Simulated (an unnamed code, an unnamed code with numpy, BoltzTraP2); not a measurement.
# Carriers in RbZnBr3 (invented, started as perovskite), part 2 of 3

How do electrons and holes move in RbZnBr3 (invented, started as perovskite)? Find the band edges, their curvature and the transport coefficients against doping.

unnamed code; DFT PBEsol, scalar-relativistic, plane waves, PAW.

So far, gap on the ground-state mesh (eV): step 3 (relaxing the structure, smearing width 0.1 eV) 0.156; step 4 (smearing width 0.01 eV) 0.153; step 5 (smearing width 0.01 eV, other force threshold) 0.155. The relaxed cell has a = 5.199 Å (conventional setting).

**6. Band mesh and path**

A mesh of 10×10×10 points at fixed density shows where the extrema lie and feeds the interpolation.

input.yaml

```yaml
crystal:
  lattice:
    - [5.1993760199, 0.0, 0.0]
    - [0.0, 5.1993760199, 0.0]
    - [0.0, 0.0, 5.1993760199]
  atoms:
    - { symbol: Rb, position: [0.0, 0.0, 0.0] }
    - { symbol: Zn, position: [0.5, 0.5, 0.5] }
    - { symbol: Br, position: [0.5, 0.5, 0.0] }
    - { symbol: Br, position: [0.5, 0.0, 0.5] }
    - { symbol: Br, position: [0.0, 0.5, 0.5] }
kpoints:
  mp_grid: { grid: [8, 8, 8] }
  band_path:
    path:
      - [[0.0, 0.0, 0.0], [0.0, 0.5, 0.0], [0.5, 0.5, 0.0], [0.0, 0.0, 0.0], [0.5, 0.5, 0.5], [0.0, 0.5, 0.0]]
      - [[0.5, 0.5, 0.5], [0.5, 0.5, 0.0]]
    npoints: 8
hamiltonian:
  xc: pbesol
scf:
  occupations: { method: gaussian, width: 0.01 }
  n_extra_bands: 11
output:
  eigenvalues: true
  boltztrap: { nscf_kmesh: [10, 10, 10] }
checkpoint:
  read: start.run
  write: ck
  compress: false
  write_wavefunctions: false
  write_every: 100000
```

Launch:

```bash
> dft run input.yaml --threads 4 --pin off --max-ram 9216MiB --backend cpu --events-out ev --progress --plain --runs-dir out
```

Numbers of over 12 decimals in the logs are rounded to 6 here.

Output:

```text
Warning: checkpoint.read: basis.xc_grid differs: saved 2, current 1 (points along each axis for each point of the dense box; where the key is left out runs that use forces, runs that use the stress, dielectric runs by a finite field, finite-displacement phonons, runs of phonons.displacement_patterns under a GGA or a meta-GGA, phonons by method: dfpt, dielectric runs by the response, runs on support functions, runs on [...]
[...]
Crystal: 5 atoms, lattice volume = 140.557 Å³
Basis set: ecut = 420 eV, 2777 PW (Γ)
Bands: 32, of which v1, the nominal top of the filled ones, is band 21 counted from 1 (20 counted from 0)
Symmetry: 48 space group operations
[...]
k-points: 35 of 512
[...]
SCF iter   3: F=-14713.082300 eV  HF=-14713.082300 eV  |F-HF|=2.42e-10  |Δ(HF+E_count)|=   1.25e-9  Δρ=4.13e-7  dr2=1.75e-10  ethr=1.47e-12  ⟨swp⟩=1.1  Hψ=2921  notcnv=0
SCF 1 converged in 3 iterations: F = -14713.082300 eV  dr2 = 1.75e-10
[...]
NSCF: frozen V_eff on 50 k-points
[...]
SCF converged after 3 iterations
Free energy (F): -14713.082300 eV
[...]
Internal energy: -14713.082300 eV  (E = F + TS)
E sigma→0 (E₀):  -14713.082300 eV
Fermi energy:    3.758332 eV
[...]
--- Band table (eV; the first three rows and the last of 35) ---
  k-point 0: bands = [... 17 lower, 2.7769, 3.1821, 3.1821, 3.1821, 3.8352, 8.2231, 9.4423, 9.4423, ... 7 higher]
  k-point 1: bands = [... 17 lower, 2.7412, 2.7871, 3.1393, 3.1393, 4.3916, 8.4612, 9.5740, 9.6492, ... 7 higher]
  k-point 2: bands = [... 17 lower, 2.6450, 2.6450, 3.0470, 3.0470, 5.3759, 9.0805, 9.9308, 10.2007, ... 7 higher]
  k-point 34: bands = [... 17 lower, 3.4260, 3.6807, 3.6807, 3.6807, 8.7107, 8.7107, 8.7107, 9.3444, ... 7 higher]
```

Wall time 3.5 s (4 threads of Intel Xeon Platinum 8488C (Sapphire Rapids), shared host); peak memory 0.52 GiB.

This step gave:

```yaml
gap_on_the_ground_state_mesh: 0.1545 eV
```

Electronic bands along the path, in eV, zero at the Fermi level of the run; v1 is the highest filled band, c1 the lowest empty one:

| point | v4 | v3 | v2 | v1 | c1 | c2 | c3 |
| --- | --- | --- | --- | --- | --- | --- | --- |
| Γ | -0.98 | -0.58 | -0.58 | -0.58 | 0.08 | 4.46 | 5.68 |
| halfway | -1.11 | -1.11 | -0.71 | -0.71 | 1.62 | 5.32 | 6.17 |
| X | -1.27 | -1.27 | -0.82 | -0.82 | 3.37 | 6.23 | 6.67 |
| halfway | -1.33 | -1.09 | -0.70 | -0.51 | 3.83 | 6.34 | 7.19 |
| M | -1.39 | -1.39 | -0.35 | -0.11 | 5.17 | 5.98 | 5.98 |
| halfway | -1.20 | -0.92 | -0.88 | -0.43 | 2.34 | 5.94 | 6.67 |
| Γ | -0.98 | -0.58 | -0.58 | -0.58 | 0.08 | 4.46 | 5.68 |
| halfway | -1.63 | -0.57 | -0.44 | -0.44 | 2.78 | 6.08 | 6.87 |
| R | -0.33 | -0.08 | -0.08 | -0.08 | 4.95 | 4.95 | 4.95 |
| halfway | -0.95 | -0.68 | -0.50 | -0.42 | 4.08 | 5.97 | 6.58 |
| X | -1.27 | -1.27 | -0.82 | -0.82 | 3.37 | 6.23 | 6.67 |
| jump to R | -0.33 | -0.08 | -0.08 | -0.08 | 4.95 | 4.95 | 4.95 |
| halfway | -0.56 | -0.56 | -0.34 | -0.09 | 5.25 | 5.49 | 5.49 |
| M | -1.39 | -1.39 | -0.35 | -0.11 | 5.17 | 5.98 | 5.98 |

The path shows an indirect gap of 0.15 eV (valence top at R, conduction bottom at Γ). The least direct gap is 0.65 eV.

**7. Effective masses**

Central differences along 13 directions give the curvature at each extremum. Two step lengths are used, which the caption names.

input.yaml, the sections that differ from step 6:

```yaml
kpoints:
  mp_grid: { grid: [8, 8, 8] }
output:
  eigenvalues: true
  eigenstates:
    kpoints:
      - [0.0, 0.0, 0.0]
      - [0.006620051, 0.0, 0.0]
      - [0.0, 0.006620051, 0.0]
      - [0.0, 0.0, 0.006620051]
      - [0.004681083, 0.004681083, 0.0]
      - [0.004681083, -0.004681083, 0.0]
      - [0.004681083, 0.0, 0.004681083]
      - [0.004681083, 0.0, -0.004681083]
      [... 98 more points cut here ...]
# crystal, hamiltonian, scf, checkpoint: as in step 6
```

Output:

```text
[...]
Crystal: 5 atoms, lattice volume = 140.557 Å³
Basis set: ecut = 420 eV, 2777 PW (Γ)
Bands: 32, of which v1, the nominal top of the filled ones, is band 21 counted from 1 (20 counted from 0)
Symmetry: 48 space group operations
[...]
k-points: 35 of 512
[...]
SCF iter   3: F=-14713.082300 eV  HF=-14713.082300 eV  |F-HF|=2.42e-10  |Δ(HF+E_count)|=   1.25e-9  Δρ=4.13e-7  dr2=1.75e-10  ethr=1.47e-12  ⟨swp⟩=1.1  Hψ=2921  notcnv=0
SCF 1 converged in 3 iterations: F = -14713.082300 eV  dr2 = 1.75e-10
[...]
SCF converged after 3 iterations
Free energy (F): -14713.082300 eV
[...]
Internal energy: -14713.082300 eV  (E = F + TS)
E sigma→0 (E₀):  -14713.082300 eV
Fermi energy:    3.758332 eV
[...]
--- Band table (eV; the first three rows and the last of 35) ---
  k-point 0: bands = [... 17 lower, 2.7769, 3.1821, 3.1821, 3.1821, 3.8352, 8.2231, 9.4423, 9.4423, ... 7 higher]
  k-point 1: bands = [... 17 lower, 2.7412, 2.7871, 3.1393, 3.1393, 4.3916, 8.4612, 9.5740, 9.6492, ... 7 higher]
  k-point 2: bands = [... 17 lower, 2.6450, 2.6450, 3.0470, 3.0470, 5.3759, 9.0805, 9.9308, 10.2007, ... 7 higher]
  k-point 34: bands = [... 17 lower, 3.4260, 3.6807, 3.6807, 3.6807, 8.7107, 8.7107, 8.7107, 9.3444, ... 7 higher]
```

Elapsed: 4 s, on 4 threads; peak memory 0.59 GiB; 15 s of CPU time.

Numbers from this step:

* gap: 0.1545 eV
* least direct gap at the extrema: 0.6532 eV

Principal masses from central differences at 0.008 and 0.03 1/Å; none where several bands meet, where no mass tensor could be fitted or where the gap at the point is too small for a parabola. Band extrema:

| band | point | k1 | k2 | k3 | valleys in the zone | degeneracy | E - E_VBM (eV) | direct gap there (eV) | m1 (m_e) | m2 (m_e) | m3 (m_e) | DOS mass of one valley (m_e) | conductivity mass (m_e) | non-parabolicity (1/eV) |
| --- | --- | --- | --- | --- | --- | --- | --- | --- | --- | --- | --- | --- | --- | --- |
| conduction | Γ | 0 | 0 | 0 | 1 | 1 | 0.1545 | 0.6532 | 0.0997 | 0.0997 | 0.0997 | 0.0997 | 0.0997 | 1.2 |
| valence | R | -0.5 | -0.5 | -0.5 | 1 | 3 | 0 | 5.03 | - | - | - | - | - | - |

Cartesian directions of the cell. Directional masses, by row:

| band | point | branch from the edge | offset from the edge (eV) | m along 100 (m_e) | m along 010 (m_e) | m along 001 (m_e) | m along 110 (m_e) | m along 101 (m_e) | m along 011 (m_e) | m along 111 (m_e) |
| --- | --- | --- | --- | --- | --- | --- | --- | --- | --- | --- |
| conduction | Γ | 1 | 0 | 0.0996 | 0.0996 | 0.0996 | 0.0997 | 0.0997 | 0.0997 | 0.0997 |
| valence | R | 1 | 0 | 19.7 | 19.7 | 19.7 | 2.04 | 2.04 | 2.04 | 1.57 |
| valence | R | 2 | 0 | 0.601 | 0.601 | 0.601 | 0.82 | 0.82 | 0.82 | 0.745 |
| valence | R | 3 | 0 | 0.601 | 0.601 | 0.601 | 0.602 | 0.602 | 0.602 | 0.745 |

Band alignment, in eV, zero at the valence-band maximum:

|  | energy (eV) |
| --- | --- |
| conduction Γ | 0.15 |
| valence R | 0.00 |
| valence R | 0.00 |
| valence R | 0.00 |

The refined gap is 0.154 eV, within a few meV of the value on the ground-state mesh. The valence top is threefold here, which spin–orbit coupling would split.

**8. Transport from the interpolated bands**

The bands are interpolated by star functions and summed on a fine mesh. With rigid bands and one relaxation time τ, the Seebeck coefficient is free of τ and the conductivities scale with it.

This step: DFT PBEsol, scalar-relativistic, plane waves, PAW (unnamed code with numpy post-processing).

This step gave:

| Property | Result |
| --- | --- |
| hole density-of-states mass at 300 K | 5.26 m_e, all valleys |
| electron density-of-states mass at 300 K | 0.113 m_e, all valleys; rough where light |
| gap used | 0.1545 eV |

Rigid bands, constant relaxation time; rows that the mesh does not resolve are left out; x, y and z agree. Transport, by row, the first 40 of 42 rows:

| T (K) | doping (cm^-3, + holes) | mu - E_VBM (eV) | S x (uV/K) | sigma/tau x (1/(Ω m s)) | kappa_e/tau x (W/(m K s)) | S² sigma/tau x (W/(m K² s)) | R_H, B along z (cm³/C) | Lorenz number (1e-8 V²/K²) | conductivity mass (m_e) | minority/majority carriers | mean S with tau ~ 1/DOS (uV/K) |
| --- | --- | --- | --- | --- | --- | --- | --- | --- | --- | --- | --- |
| 300 | -3.00e20 | 1.002 | -12.5 | 3.12e19 | 2.32e14 | 4.88e9 | -0.0208 | 2.48 | 0.271 | 1.50e-17 | -1.1 |
| 300 | -1.00e20 | 0.6498 | -23.5 | 1.35e19 | 9.71e13 | 7.44e9 | -0.0619 | 2.4 | 0.209 | 3.70e-11 | -5.7 |
| 300 | -3.00e19 | 0.4145 | -39.5 | 5.18e18 | 3.71e13 | 8.10e9 | -0.209 | 2.39 | 0.163 | 1.10e-6 | -21.7 |
| 300 | -1.00e18 | 0.1753 | -173.6 | 3.16e17 | 3.75e12 | 9.52e9 | -4.48 | 3.95 | - | 0.26 | -148.4 |
| 300 | -1.00e17 | 0.157 | -168.8 | 1.99e17 | 4.66e12 | 5.67e9 | -6.81 | 7.81 | - | 0.87 | -192.3 |
| 300 | 1.00e17 | 0.1532 | -160.3 | 1.81e17 | 5.01e12 | 4.65e9 | -7.35 | 9.23 | - | 0.88 | -202.7 |
| 300 | 1.00e18 | 0.1383 | -78.8 | 1.31e17 | 6.69e12 | 8.12e8 | -8.7 | 17.1 | - | 0.3 | -243.8 |
| 300 | 3.00e18 | 0.1174 | 181.2 | 1.13e17 | 7.97e12 | 3.70e9 | -5.34 | 23.6 | - | 0.066 | -303 |
| 300 | 1.00e19 | 0.0877 | 426.3 | 2.13e17 | 5.09e12 | 3.88e10 | -0.129 | 7.94 | 1.33 | 0.007 | -361.9 |
| 300 | 3.00e19 | 0.0589 | 396.7 | 5.92e17 | 4.35e12 | 9.31e10 | 0.136 | 2.45 | 1.43 | 7.80e-4 | -213.8 |
| 300 | 1.00e20 | 0.0257 | 302.4 | 1.94e18 | 1.00e13 | 1.78e11 | 0.0478 | 1.72 | 1.45 | 6.60e-5 | 137.3 |
| 300 | 3.00e20 | -0.0084 | 212.1 | 5.73e18 | 2.96e13 | 2.58e11 | 0.0158 | 1.72 | 1.48 | 5.80e-6 | 170 |
| 300 | 1.00e21 | -0.0594 | 121 | 1.81e19 | 1.04e14 | 2.64e11 | 0.00445 | 1.92 | 1.56 | 2.40e-7 | 99.4 |
| 600 | -3.00e20 | 0.9978 | -27.9 | 3.12e19 | 4.54e14 | 2.44e10 | -0.0206 | 2.42 | 0.271 | 1.20e-8 | -4.7 |
| 600 | -1.00e20 | 0.6422 | -45 | 1.33e19 | 1.90e14 | 2.70e10 | -0.0626 | 2.38 | 0.211 | 3.40e-5 | -15.3 |
| 600 | -3.00e19 | 0.4041 | -79 | 5.09e18 | 7.14e13 | 3.18e10 | -0.207 | 2.34 | 0.168 | 0.011 | -46.1 |
| 600 | -1.00e19 | 0.294 | -105.2 | 2.46e18 | 5.01e13 | 2.72e10 | -0.472 | 3.4 | - | 0.22 | -81.7 |
| 600 | -3.00e18 | 0.2568 | -100.3 | 1.81e18 | 5.67e13 | 1.82e10 | -0.635 | 5.21 | - | 0.66 | -109.4 |
| 600 | -1.00e18 | 0.2475 | -94.7 | 1.68e18 | 6.01e13 | 1.51e10 | -0.679 | 5.96 | - | 0.87 | -115.8 |
| 600 | -1.00e17 | 0.2436 | -91.5 | 1.63e18 | 6.17e13 | 1.36e10 | -0.696 | 6.33 | - | 0.99 | -118.7 |
| 600 | 1.00e17 | 0.2427 | -90.7 | 1.62e18 | 6.21e13 | 1.33e10 | -0.7 | 6.41 | - | 0.99 | -119.3 |
| 600 | 1.00e18 | 0.2389 | -86.9 | 1.57e18 | 6.38e13 | 1.18e10 | -0.716 | 6.79 | - | 0.88 | -122.1 |
| 600 | 3.00e18 | 0.231 | -77.1 | 1.47e18 | 6.77e13 | 8.75e9 | -0.747 | 7.67 | - | 0.69 | -128.3 |
| 600 | 1.00e19 | 0.208 | -29.8 | 1.26e18 | 8.11e13 | 1.12e9 | -0.787 | 10.7 | - | 0.33 | -148.1 |
| 600 | 3.00e19 | 0.1669 | 129 | 1.15e18 | 9.81e13 | 1.92e10 | -0.527 | 14.2 | - | 0.085 | -189.1 |
| 600 | 1.00e20 | 0.1072 | 306 | 2.01e18 | 7.58e13 | 1.88e11 | -0.039 | 6.29 | 1.42 | 0.01 | -245.3 |
| 600 | 3.00e20 | 0.0464 | 279.3 | 5.35e18 | 7.57e13 | 4.17e11 | 0.0102 | 2.36 | 1.58 | 0.0012 | -168.9 |
| 600 | 1.00e21 | -0.0315 | 190.2 | 1.71e19 | 1.93e14 | 6.19e11 | 0.00391 | 1.88 | 1.65 | 8.00e-5 | 69.3 |
| 900 | -1.00e20 | 0.6309 | -66.7 | 1.32e19 | 2.80e14 | 5.86e10 | -0.0626 | 2.36 | 0.215 | 0.0044 | -26.2 |
| 900 | -3.00e19 | 0.4167 | -91.1 | 5.91e18 | 1.75e14 | 4.90e10 | -0.165 | 3.29 | - | 0.19 | -64.3 |
| 900 | -1.00e19 | 0.3554 | -84.4 | 4.44e18 | 1.95e14 | 3.16e10 | -0.222 | 4.88 | - | 0.61 | -84.2 |
| 900 | -3.00e18 | 0.3371 | -76.8 | 4.07e18 | 2.08e14 | 2.40e10 | -0.239 | 5.68 | - | 0.87 | -91.7 |
| 900 | -1.00e18 | 0.3323 | -74.1 | 3.98e18 | 2.12e14 | 2.19e10 | -0.244 | 5.93 | - | 0.95 | -95.3 |
| 900 | -1.00e17 | 0.3301 | -72.8 | 3.94e18 | 2.14e14 | 2.09e10 | -0.246 | 6.04 | - | 1 | -96.7 |
| 900 | 1.00e17 | 0.3296 | -72.5 | 3.94e18 | 2.15e14 | 2.07e10 | -0.246 | 6.06 | - | 1 | -96.9 |
| 900 | 1.00e18 | 0.3275 | -71.1 | 3.90e18 | 2.17e14 | 1.97e10 | -0.248 | 6.18 | - | 0.95 | -98.3 |
| 900 | 3.00e18 | 0.323 | -68 | 3.82e18 | 2.21e14 | 1.77e10 | -0.251 | 6.43 | - | 0.87 | -100.9 |
| 900 | 1.00e19 | 0.308 | -55.4 | 3.58e18 | 2.37e14 | 1.10e10 | -0.262 | 7.34 | - | 0.65 | -107.6 |
| 900 | 3.00e19 | 0.2734 | -9.2 | 3.17e18 | 2.78e14 | 2.67e8 | -0.266 | 9.75 | - | 0.32 | -124.8 |
| 900 | 1.00e20 | 0.2029 | 151.3 | 3.16e18 | 3.28e14 | 7.22e10 | -0.149 | 11.5 | - | 0.07 | -165.9 |

Mean of the diagonal. Seebeck coefficient against p-type doping:

| p-type doping (cm^-3) | 300 K (μV/K) | 600 K (μV/K) | 900 K (μV/K) |
| --- | --- | --- | --- |
| 1.0e17 | -160 | -90.7 | -72.5 |
| 1.0e18 | -78.8 | -86.9 | -71.1 |
| 3.0e18 | 181 | -77.1 | -68 |
| 1.0e19 | 426 | -29.8 | -55.4 |
| 3.0e19 | 397 | 129 | -9.2 |
| 1.0e20 | 302 | 306 | 151 |
| 3.0e20 | 212 | 279 | 272 |
| 1.0e21 | 121 | 190 | 231 |

Table of density of states by energy, zero at the valence-band maximum; read off at these points:

| energy (eV) | density of states (states/eV/cell) |
| --- | --- |
| -1.50 | 4.54 |
| -1.46 | 5.70 |
| -1.40 | 4.02 |
| -1.30 | 3.80 |
| -1.20 | 7.98 |
| -1.18 | 8.15 |
| -1.10 | 7.25 |
| -1.00 | 5.40 |
| -0.90 | 5.83 |
| -0.80 | 7.10 |
| -0.70 | 8.21 |
| -0.60 | 8.65 |
| -0.50 | 10.1 |
| -0.40 | 7.12 |
| -0.30 | 6.43 |
| -0.20 | 3.65 |
| -0.10 | 3.32 |
| 0.00 | 0.311 |
| 0.10 | 0 |
| 0.20 | 0.009 |
| 0.30 | 0.00200 |
| 0.40 | 0.028 |
| 0.50 | 0.042 |
| 0.60 | 0.0560 |
| 0.70 | 0.0420 |
| 0.80 | 0.087 |
| 0.90 | 0.105 |
| 1.00 | 0.105 |
| 1.10 | 0.119 |
| 1.20 | 0.105 |
| 1.30 | 0.168 |
| 1.40 | 0.156 |
| 1.50 | 0.163 |
| 1.60 | 0.224 |

The hot, lightly doped rows show conduction by both carriers. Its onset is set by the gap, which a semilocal level does not get right.

Settings: bands on 10×10×10 points, 416 star functions (5 a point), sums on 70×70×70; no shift of the gap.

The thermal density-of-states mass of electrons, 0.11 mₑ, differs from 0.100 mₑ from the curvature and the valley count: higher valleys or non-parabolic bands add states within kT.

(Continued in part 3 of 3.)

[Launcher and loader lines and one remark on files are left out of these logs.]

[Logs are printed without paths, hosts, clocks, repeated set-up lines and the standing remarks that a program may print on its own settings, such as how far it seeks lower states.]

[Hosts, paths, dates, database ids (printed as entryN), source tags and the programs' standing remarks are cut or masked in the printed files.]
